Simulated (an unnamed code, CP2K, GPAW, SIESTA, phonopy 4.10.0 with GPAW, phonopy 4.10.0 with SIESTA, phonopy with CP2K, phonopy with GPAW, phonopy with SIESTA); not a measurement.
# YTi (Pm-3m): frozen phonons in the unit cell, part 2 of 3

Aim: the zone-centre modes of YTi (Pm-3m) from the forces on displaced atoms, in more than one program.

unnamed code; DFT PBEsol, scalar-relativistic, plane waves, PAW (first level; the others are named where they enter).

So far, highest optical zone-centre mode (no LO-TO term) (cm⁻¹): step 5 (reference phonons by linear response) 199.

The structure was built from a prototype and need not be the compound's stable phase.

## 7. Displaced cells, GPAW LDA (own cell)

Level of this step: DFT LDA, scalar-relativistic, plane waves, GPAW PAW setups (GPAW).

At the zone centre all cells move alike, so single atoms of the unit cell are moved, by 0.02 Å along the few directions that symmetry leaves unlike.

forces.py reads:

```python
import os
import numpy as np
from ase.io import read, write
from gpaw import GPAW, PW, FermiDirac
from glob import glob
from ase.parallel import parprint, world

def calculator(label):
    return GPAW(mode=PW(400), xc='LDA', kpts={'size': (10, 10, 10), 'gamma': True}, occupations=FermiDirac(0.1),
                convergence={'forces': 1e-4, 'density': 1e-7}, maxiter=200, txt=label + '.txt')

forces = []
for name in sorted(glob('POSCAR-*')):
    atoms = read(name, format='vasp')
    atoms.calc = calculator(name.replace('POSCAR', 'disp'))
    forces.append(atoms.get_forces())
    parprint(name, 'energy', round(atoms.get_potential_energy(), 6), 'eV  largest force', round(float(abs(forces[-1]).max()), 5), 'eV/A', flush=True)
if world.rank == 0:
    np.save('forces.npy', np.array(forces))
```

POSCAR reads:

```
Ti Y 
 1.0000000000000000
     3.5067841000000000    0.0000000000000000    0.0000000000000000
     0.0000000000000000    3.5067841000000000    0.0000000000000000
     0.0000000000000000    0.0000000000000000    3.5067841000000000
 Ti  Y  
   1   1
Direct
  0.0000000000000000  0.0000000000000000  0.0000000000000000
  0.5000000000000000  0.5000000000000000  0.5000000000000000
```

displace.py reads:

```python
import phonopy
from phonopy.interface.calculator import read_crystal_structure, write_supercells_with_displacements

cell, info = read_crystal_structure('POSCAR', interface_mode='vasp')
ph = phonopy.Phonopy(cell, supercell_matrix=[1, 1, 1], primitive_matrix='P')
ph.generate_displacements(distance=0.02)
write_supercells_with_displacements('vasp', ph.supercell, ph.supercells_with_displacements)
ph.save('phonopy_disp.yaml')
print(len(ph.supercells_with_displacements), 'displaced supercells of', len(ph.supercell), 'atoms')
```

Command:

```console
$ python displace.py
$ mpirun -n 2 gpaw python forces.py
```

Output:

```text
POSCAR-001 energy -11.887008 eV  largest force 0.09533 eV/A
POSCAR-002 energy -11.887008 eV  largest force 0.09533 eV/A
```

The largest force component is 0.095 eV/Å.

## 8. Force constants by phonopy, GPAW LDA (own cell)

Forces over shifts give the constants, symmetry fills in the rest, and the drift of the forces is removed so that the acoustic modes vanish at Γ.

phonons.py reads:

```python
import numpy as np
import phonopy

ph = phonopy.load('phonopy_disp.yaml', produce_fc=False, is_nac=False)
f = np.load('forces.npy')
ph.forces = f - f.mean(axis=1, keepdims=True)
ph.produce_force_constants()
ph.symmetrize_force_constants()
ph.run_qpoints([[0, 0, 0]])
print('THz', np.round(ph.qpoints.frequencies[0], 3))
ph.set_irreps([0, 0, 0], degeneracy_tolerance=0.05)
ph.show_irreps()
```

Command:

```console
$ python phonons.py
```

Output:

```text
THz [-0.    -0.     0.     6.119  6.119  6.119]

-------------------------------
  Irreducible representations
-------------------------------
q-point: [0. 0. 0.]
Point group: m-3m
Point group at q-point: m-3m

Original rotation matrices:

     1         2         3         4         5         6
 --------  --------  --------  --------  --------  --------
  1  0  0  -1  0  0   0 -1  0   0  1  0  -1  0  0   1  0  0
  0  1  0   0 -1  0   1  0  0  -1  0  0   0 -1  0   0  1  0
  0  0  1   0  0 -1   0  0  1   0  0 -1   0  0  1   0  0 -1

     7         8         9        10        11        12
 --------  --------  --------  --------  --------  --------
  0  1  0   0 -1  0   1  0  0  -1  0  0   0 -1  0   0  1  0
 -1  0  0   1  0  0   0 -1  0   0  1  0  -1  0  0   1  0  0
  0  0  1   0  0 -1   0  0 -1   0  0  1   0  0 -1   0  0  1

    13        14        15        16        17        18
 --------  --------  --------  --------  --------  --------
 -1  0  0   1  0  0   0  1  0   0 -1  0   0  0  1   0  0 -1
  0  1  0   0 -1  0   1  0  0  -1  0  0   1  0  0  -1  0  0
  0  0 -1   0  0  1   0  0 -1   0  0  1   0  1  0   0 -1  0

    19        20        21        22        23        24
 --------  --------  --------  --------  --------  --------
  0  0  1   0  0 -1   0  0  1   0  0 -1   0  0  1   0  0 -1
  0 -1  0   0  1  0  -1  0  0   1  0  0   0  1  0   0 -1  0
  1  0  0  -1  0  0   0 -1  0   0  1  0  -1  0  0   1  0  0

    25        26        27        28        29        30
 --------  --------  --------  --------  --------  --------
  0  0 -1   0  0  1   0  0 -1   0  0  1   0  0 -1   0  0  1
  1  0  0  -1  0  0   0 -1  0   0  1  0  -1  0  0   1  0  0
  0 -1  0   0  1  0  -1  0  0   1  0  0   0  1  0   0 -1  0

    31        32        33        34        35        36
 --------  --------  --------  --------  --------  --------
  0  0 -1   0  0  1   0  1  0   0 -1  0   1  0  0  -1  0  0
[...]
37        38        39        40        41        42
 --------  --------  --------  --------  --------  --------
[...]
43        44        45        46        47        48
 --------  --------  --------  --------  --------  --------
[...]
Transformation matrix:

 1.000  0.000  0.000
 0.000  1.000  0.000
 0.000  0.000  1.000

Rotation matrices after transformation matrix:

     E         i        C4        S4       C4^2       sgh
 --------  --------  --------  --------  --------  --------
[...]
C4        S4       C4^2       sgh       C2        sgd
 --------  --------  --------  --------  --------  --------
[...]
C4^2       sgh       C2        sgd       C3        S6
 --------  --------  --------  --------  --------  --------
[...]
C2        sgd       C3        S6        C4        S4
 --------  --------  --------  --------  --------  --------
[...]
C3        S6        C2        sgd       C3        S6
 --------  --------  --------  --------  --------  --------
[...]
C4        S4        C3        S6        C4        S4
 --------  --------  --------  --------  --------  --------
[...]
0  1  0   0 -1  0   0  0  1   0  0 -1   0  0  1   0  0 -1
  1  0  0  -1  0  0   1  0  0  -1  0  0   0 -1  0   0  1  0

    C3        S6        C2        sgd       C3        S6
 --------  --------  --------  --------  --------  --------
  0 -1  0   0  1  0  -1  0  0   1  0  0   0 -1  0   0  1  0
  0  0  1   0  0 -1   0  0  1   0  0 -1   0  0 -1   0  0  1
 -1  0  0   1  0  0   0  1  0   0 -1  0   1  0  0  -1  0  0

    C2        sgd       C3        S6        C4        S4
 --------  --------  --------  --------  --------  --------
 -1  0  0   1  0  0   0  1  0   0 -1  0   1  0  0  -1  0  0
  0  0 -1   0  0  1   0  0 -1   0  0  1   0  0 -1   0  0  1
  0 -1  0   0  1  0  -1  0  0   1  0  0   0  1  0   0 -1  0

Character table:

  1 (  -0.000): T1u
    ( 3,   0.0) ( 3, 180.0) ( 1,   0.0) ( 1, 180.0) ( 1, 180.0) ( 1,   0.0)
    ( 1,   0.0) ( 1, 180.0) ( 1, 180.0) ( 1,   0.0) ( 1, 180.0) ( 1,   0.0)
    ( 1, 180.0) ( 1,   0.0) ( 1, 180.0) ( 1,   0.0) ( 0,   0.0) ( 0,   0.0)
    ( 1, 180.0) ( 1,   0.0) ( 0,   0.0) ( 0,   0.0) ( 1,   0.0) ( 1, 180.0)
    ( 0,   0.0) ( 0,   0.0) ( 1, 180.0) ( 1,   0.0) ( 0,   0.0) ( 0,   0.0)
    ( 1,   0.0) ( 1, 180.0) ( 0,   0.0) ( 0,   0.0) ( 1,   0.0) ( 1, 180.0)
    ( 0,   0.0) ( 0,   0.0) ( 1, 180.0) ( 1,   0.0) ( 0,   0.0) ( 0,   0.0)
    ( 1, 180.0) ( 1,   0.0) ( 0,   0.0) ( 0,   0.0) ( 1,   0.0) ( 1, 180.0)

  4 (   6.119): T1u
    ( 3,   0.0) ( 3, 180.0) ( 1,   0.0) ( 1, 180.0) ( 1, 180.0) ( 1,   0.0)
    ( 1,   0.0) ( 1, 180.0) ( 1, 180.0) ( 1,   0.0) ( 1, 180.0) ( 1,   0.0)
    ( 1, 180.0) ( 1,   0.0) ( 1, 180.0) ( 1,   0.0) ( 0,   0.0) ( 0,   0.0)
    ( 1, 180.0) ( 1,   0.0) ( 0,   0.0) ( 0,   0.0) ( 1,   0.0) ( 1, 180.0)
    ( 0,   0.0) ( 0,   0.0) ( 1, 180.0) ( 1,   0.0) ( 0,   0.0) ( 0,   0.0)
    ( 1,   0.0) ( 1, 180.0) ( 0,   0.0) ( 0,   0.0) ( 1,   0.0) ( 1, 180.0)
    ( 0,   0.0) ( 0,   0.0) ( 1, 180.0) ( 1,   0.0) ( 0,   0.0) ( 0,   0.0)
    ( 1, 180.0) ( 1,   0.0) ( 0,   0.0) ( 0,   0.0) ( 1,   0.0) ( 1, 180.0)
```

Numbers from this step:

| Property | Result |
| --- | --- |
| highest optical zone-centre mode (no LO-TO term) | 204.1 cm⁻¹ |
| lowest optical zone-centre mode | 204.1 cm⁻¹ |

No LO-TO term; unit eigenvectors of the mass-weighted matrix. The modes at Γ (shares of kinetic energy by element, %):

| mode | frequency (cm⁻¹) | symmetry | Ti % | Y % |
| --- | --- | --- | --- | --- |
| 1 | 0.0 | T1u | 35 | 65 |
| 2 | 0.0 | T1u | 35 | 65 |
| 3 | 0.0 | T1u | 35 | 65 |
| 4 | 204.1 | T1u | 65 | 35 |
| 5 | 204.1 | T1u | 65 | 35 |
| 6 | 204.1 | T1u | 65 | 35 |

The highest optical mode goes from 199 cm⁻¹ in the first level to 204 cm⁻¹, in a cell 5.3 % smaller, which alone would push it that way.

## 9. The two compared: unnamed-code PBEsol and GPAW LDA 400 (own cell)

Both runs label their modes, so like is set beside like.

Numbers from this step:

```yaml
root_mean_square_difference: 4.9 cm⁻¹
largest_difference: 4.9 cm⁻¹
```

Optical modes, paired by symmetry label. Frequencies side by side, by row:

| q (reciprocal lattice) | mode | unnamed-code PBEsol (cm⁻¹) | GPAW LDA 400 (own cell) (cm⁻¹) |
| --- | --- | --- | --- |
| 0 0 0 | 4 | 199.2 | 204.1 |
| 0 0 0 | 5 | 199.2 | 204.1 |
| 0 0 0 | 6 | 199.2 | 204.1 |

The largest difference on the solved modes is 4.9 cm⁻¹, 2.5 % of the first level's highest frequency, on a mode that goes from 199 to 204 cm⁻¹.

## 10. Displaced cells, SIESTA PBEsol DZP

Strictly confined atomic orbitals (DZP) keep the basis small; forces then carry an error of the basis and a ripple from the real-space grid.

This step: DFT PBEsol, numerical atomic orbitals (DZP), PseudoDojo norm-conserving pseudopotentials converted to PSML (SIESTA 5.4.2).

forces.py reads:

```python
import os
import numpy as np
from ase.io import read, write
from ase.units import Rydberg
from ase.calculators.siesta import Siesta
from ase.calculators.siesta.parameters import Species
from glob import glob

def calculator(label):
    return Siesta(label='siesta', directory=label, command='mpirun -n 2 siesta < PREFIX.fdf > PREFIX.out', xc='PBEsol', basis_set='DZP',
                  energy_shift=0.01 * Rydberg, mesh_cutoff=500 * Rydberg, spin='non-polarized', pseudo_path=os.path.abspath('pseudo'), symlink_pseudos=True,
                  species=[Species(symbol=e, basis_set='DZP', pseudopotential=e + '.psml') for e in ['Ti', 'Y']],
                  fdf_arguments={'kgrid.MonkhorstPack': ['10 0 0 0.0', '0 10 0 0.0', '0 0 10 0.0'], 'SCF.DM.Tolerance': 1e-6, 'MaxSCFIterations': 200, 'SCF.MustConverge': True,
                                 'ElectronicTemperature': '0.1 eV', 'SCF.Mixer.Weight': 0.2, 'SCF.Mixer.History': 8, 'Diag.ParallelOverK': True})

forces = []
for name in sorted(glob('POSCAR-*')):
    atoms = read(name, format='vasp')
    atoms.calc = calculator(name.replace('POSCAR', 'disp'))
    forces.append(atoms.get_forces())
    print(name, 'energy', round(atoms.get_potential_energy(), 6), 'eV  largest force', round(float(abs(forces[-1]).max()), 5), 'eV/A', flush=True)
np.save('forces.npy', np.array(forces))
```

POSCAR reads:

```
Ti Y 
 1.0000000000000000
     3.5707374232790259    0.0000000000000000    0.0000000000000000
     0.0000000000000000    3.5707374232790259    0.0000000000000000
     0.0000000000000000    0.0000000000000000    3.5707374232790259
 Ti  Y  
   1   1
Direct
 -0.0000000000000000  0.0000000000000000  0.0000000000000000
  0.5000000000000000  0.5000000000000000  0.5000000000000000
```

displace.py is that of step 7.

Command:

```console
$ python displace.py
$ python forces.py
```

Output:

```text
POSCAR-001 energy -2721.24373 eV  largest force 0.08576 eV/A
POSCAR-002 energy -2721.243694 eV  largest force 0.0857 eV/A
```

The largest force component is 0.086 eV/Å.

## 11. Force constants by phonopy, SIESTA PBEsol DZP

phonons.py is that of step 8.

Command:

```console
$ python phonons.py
```

Output:

```text
THz [-0.     0.     0.     5.775  5.775  5.775]

-------------------------------
  Irreducible representations
-------------------------------
q-point: [0. 0. 0.]
Point group: m-3m
Point group at q-point: m-3m

Original rotation matrices:

     1         2         3         4         5         6
 --------  --------  --------  --------  --------  --------
  1  0  0  -1  0  0   0 -1  0   0  1  0  -1  0  0   1  0  0
  0  1  0   0 -1  0   1  0  0  -1  0  0   0 -1  0   0  1  0
  0  0  1   0  0 -1   0  0  1   0  0 -1   0  0  1   0  0 -1

     7         8         9        10        11        12
 --------  --------  --------  --------  --------  --------
  0  1  0   0 -1  0   1  0  0  -1  0  0   0 -1  0   0  1  0
 -1  0  0   1  0  0   0 -1  0   0  1  0  -1  0  0   1  0  0
  0  0  1   0  0 -1   0  0 -1   0  0  1   0  0 -1   0  0  1

    13        14        15        16        17        18
 --------  --------  --------  --------  --------  --------
 -1  0  0   1  0  0   0  1  0   0 -1  0   0  0  1   0  0 -1
  0  1  0   0 -1  0   1  0  0  -1  0  0   1  0  0  -1  0  0
  0  0 -1   0  0  1   0  0 -1   0  0  1   0  1  0   0 -1  0

    19        20        21        22        23        24
 --------  --------  --------  --------  --------  --------
  0  0  1   0  0 -1   0  0  1   0  0 -1   0  0  1   0  0 -1
  0 -1  0   0  1  0  -1  0  0   1  0  0   0  1  0   0 -1  0
  1  0  0  -1  0  0   0 -1  0   0  1  0  -1  0  0   1  0  0

    25        26        27        28        29        30
 --------  --------  --------  --------  --------  --------
  0  0 -1   0  0  1   0  0 -1   0  0  1   0  0 -1   0  0  1
  1  0  0  -1  0  0   0 -1  0   0  1  0  -1  0  0   1  0  0
  0 -1  0   0  1  0  -1  0  0   1  0  0   0  1  0   0 -1  0

    31        32        33        34        35        36
 --------  --------  --------  --------  --------  --------
  0  0 -1   0  0  1   0  1  0   0 -1  0   1  0  0  -1  0  0
[...]
37        38        39        40        41        42
 --------  --------  --------  --------  --------  --------
[...]
43        44        45        46        47        48
 --------  --------  --------  --------  --------  --------
[...]
Transformation matrix:

 1.000  0.000  0.000
 0.000  1.000  0.000
 0.000  0.000  1.000

Rotation matrices after transformation matrix:

     E         i        C4        S4       C4^2       sgh
 --------  --------  --------  --------  --------  --------
[...]
C4        S4       C4^2       sgh       C2        sgd
 --------  --------  --------  --------  --------  --------
[...]
C4^2       sgh       C2        sgd       C3        S6
 --------  --------  --------  --------  --------  --------
[...]
C2        sgd       C3        S6        C4        S4
 --------  --------  --------  --------  --------  --------
[...]
C3        S6        C2        sgd       C3        S6
 --------  --------  --------  --------  --------  --------
[...]
C4        S4        C3        S6        C4        S4
 --------  --------  --------  --------  --------  --------
[...]
0  1  0   0 -1  0   0  0  1   0  0 -1   0  0  1   0  0 -1
  1  0  0  -1  0  0   1  0  0  -1  0  0   0 -1  0   0  1  0

    C3        S6        C2        sgd       C3        S6
 --------  --------  --------  --------  --------  --------
  0 -1  0   0  1  0  -1  0  0   1  0  0   0 -1  0   0  1  0
  0  0  1   0  0 -1   0  0  1   0  0 -1   0  0 -1   0  0  1
 -1  0  0   1  0  0   0  1  0   0 -1  0   1  0  0  -1  0  0

    C2        sgd       C3        S6        C4        S4
 --------  --------  --------  --------  --------  --------
 -1  0  0   1  0  0   0  1  0   0 -1  0   1  0  0  -1  0  0
  0  0 -1   0  0  1   0  0 -1   0  0  1   0  0 -1   0  0  1
  0 -1  0   0  1  0  -1  0  0   1  0  0   0  1  0   0 -1  0

Character table:

  1 (  -0.000): T1u
    ( 3,   0.0) ( 3, 180.0) ( 1,   0.0) ( 1, 180.0) ( 1, 180.0) ( 1,   0.0)
    ( 1,   0.0) ( 1, 180.0) ( 1, 180.0) ( 1,   0.0) ( 1, 180.0) ( 1,   0.0)
    ( 1, 180.0) ( 1,   0.0) ( 1, 180.0) ( 1,   0.0) ( 0,   0.0) ( 0,   0.0)
    ( 1, 180.0) ( 1,   0.0) ( 0,   0.0) ( 0,   0.0) ( 1,   0.0) ( 1, 180.0)
    ( 0,   0.0) ( 0,   0.0) ( 1, 180.0) ( 1,   0.0) ( 0,   0.0) ( 0,   0.0)
    ( 1,   0.0) ( 1, 180.0) ( 0,   0.0) ( 0,   0.0) ( 1,   0.0) ( 1, 180.0)
    ( 0,   0.0) ( 0,   0.0) ( 1, 180.0) ( 1,   0.0) ( 0,   0.0) ( 0,   0.0)
    ( 1, 180.0) ( 1,   0.0) ( 0,   0.0) ( 0,   0.0) ( 1,   0.0) ( 1, 180.0)

  4 (   5.775): T1u
    ( 3,   0.0) ( 3, 180.0) ( 1,   0.0) ( 1, 180.0) ( 1, 180.0) ( 1,   0.0)
    ( 1,   0.0) ( 1, 180.0) ( 1, 180.0) ( 1,   0.0) ( 1, 180.0) ( 1,   0.0)
    ( 1, 180.0) ( 1,   0.0) ( 1, 180.0) ( 1,   0.0) ( 0,   0.0) ( 0,   0.0)
    ( 1, 180.0) ( 1,   0.0) ( 0,   0.0) ( 0,   0.0) ( 1,   0.0) ( 1, 180.0)
    ( 0,   0.0) ( 0,   0.0) ( 1, 180.0) ( 1,   0.0) ( 0,   0.0) ( 0,   0.0)
    ( 1,   0.0) ( 1, 180.0) ( 0,   0.0) ( 0,   0.0) ( 1,   0.0) ( 1, 180.0)
    ( 0,   0.0) ( 0,   0.0) ( 1, 180.0) ( 1,   0.0) ( 0,   0.0) ( 0,   0.0)
    ( 1, 180.0) ( 1,   0.0) ( 0,   0.0) ( 0,   0.0) ( 1,   0.0) ( 1, 180.0)
```

Numbers from this step:

- highest optical zone-centre mode (no LO-TO term): 192.6 cm⁻¹
- lowest optical zone-centre mode: 192.6 cm⁻¹

No LO-TO term; unit eigenvectors of the mass-weighted matrix. Modes at Γ, with each element's share of the kinetic energy:

| mode | frequency (cm⁻¹) | symmetry | Ti % | Y % |
| --- | --- | --- | --- | --- |
| 1 | 0.0 | T1u | 35 | 65 |
| 2 | 0.0 | T1u | 35 | 65 |
| 3 | 0.0 | T1u | 35 | 65 |
| 4 | 192.6 | T1u | 65 | 35 |
| 5 | 192.6 | T1u | 65 | 35 |
| 6 | 192.6 | T1u | 65 | 35 |

The highest optical mode goes from 199 cm⁻¹ in the first level to 193 cm⁻¹ in the same cell.

## 12. Side by side: unnamed-code PBEsol and SIESTA PBEsol DZP

Worked out from the results:

```
root-mean-square difference : 6.6 cm⁻¹
largest difference          : 6.6 cm⁻¹
```

Optical modes, paired by symmetry label. Frequencies side by side, by row:

| q (reciprocal lattice) | mode | unnamed-code PBEsol (cm⁻¹) | SIESTA PBEsol DZP (cm⁻¹) |
| --- | --- | --- | --- |
| 0 0 0 | 4 | 199.2 | 192.6 |
| 0 0 0 | 5 | 199.2 | 192.6 |
| 0 0 0 | 6 | 199.2 | 192.6 |

The largest difference on the solved modes is 6.6 cm⁻¹, 3.3 % of the first level's highest frequency, on a mode that goes from 199 to 193 cm⁻¹.

## 13. Forces on displaced atoms, CP2K PBEsol DZVP-MOLOPT-SR-GTH

Gaussian orbitals (DZVP-MOLOPT-SR-GTH) carry the states and a plane-wave grid the density; both limit the forces.

This step: DFT PBEsol, Gaussian and plane waves, DZVP-MOLOPT-SR-GTH basis, GTH pseudopotentials (CP2K 2026.2).

forces.py reads:

```python
import os
import numpy as np
from ase.io import read, write
from ase.units import Rydberg
from ase.calculators.cp2k import CP2K
from glob import glob

INP = '''&FORCE_EVAL
 &DFT
  &XC
   &XC_FUNCTIONAL 
    &PBE
     PARAMETRIZATION PBESOL
    &END
   &END
  &END
  &MGRID
   REL_CUTOFF 60
  &END
  &QS
   EPS_DEFAULT 1E-12
  &END
  &KPOINTS
   SCHEME MONKHORST-PACK 10 10 10
   GAMMA_CENTERED T
  &END
  &SCF
   EPS_SCF 2E-8
   SCF_GUESS ATOMIC
   ADDED_MOS 8
   &DIAGONALIZATION
   &END
   &MIXING
    METHOD BROYDEN_MIXING
    ALPHA 0.2
    NBUFFER 10
   &END
   &SMEAR
    METHOD FERMI_DIRAC
    ELECTRONIC_TEMPERATURE 1160
   &END
  &END
 &END
&END'''

def calculator(label):
    return CP2K(command='mpirun -n 2 cp2k.psmp -s', label=label, xc=None, basis_set='DZVP-MOLOPT-SR-GTH', basis_set_file='BASIS_MOLOPT',
                potential_file='GTH_POTENTIALS', pseudo_potential='GTH-PBE', cutoff=700 * Rydberg, max_scf=200,
                stress_tensor=False, print_level='MEDIUM', inp=INP)

forces = []
for name in sorted(glob('POSCAR-*')):
    atoms = read(name, format='vasp')
    atoms.calc = calculator(name.replace('POSCAR', 'disp'))
    forces.append(atoms.get_forces())
    print(name, 'energy', round(atoms.get_potential_energy(), 6), 'eV  largest force', round(float(abs(forces[-1]).max()), 5), 'eV/A', flush=True)
    atoms.calc.close()
np.save('forces.npy', np.array(forces))
```

POSCAR is that of step 10.

displace.py is that of step 10.

Command:

```console
$ python displace.py
$ python forces.py
```

Output:

```text
POSCAR-001 energy -2620.878643 eV  largest force 0.09203 eV/A
POSCAR-002 energy -2620.878615 eV  largest force 0.09211 eV/A
```

The largest force component is 0.092 eV/Å.

(Part 2 of 3 ends here.)

[Host names and launcher messages were left out of these logs when they were recorded.]

[Logs are printed without paths, hosts, clocks, repeated set-up lines and the standing remarks that a program may print on its own settings, such as how far it seeks lower states.]

[Hosts, paths, dates, database ids (printed as entryN), source tags and the programs' standing remarks are cut or masked in the printed files.]
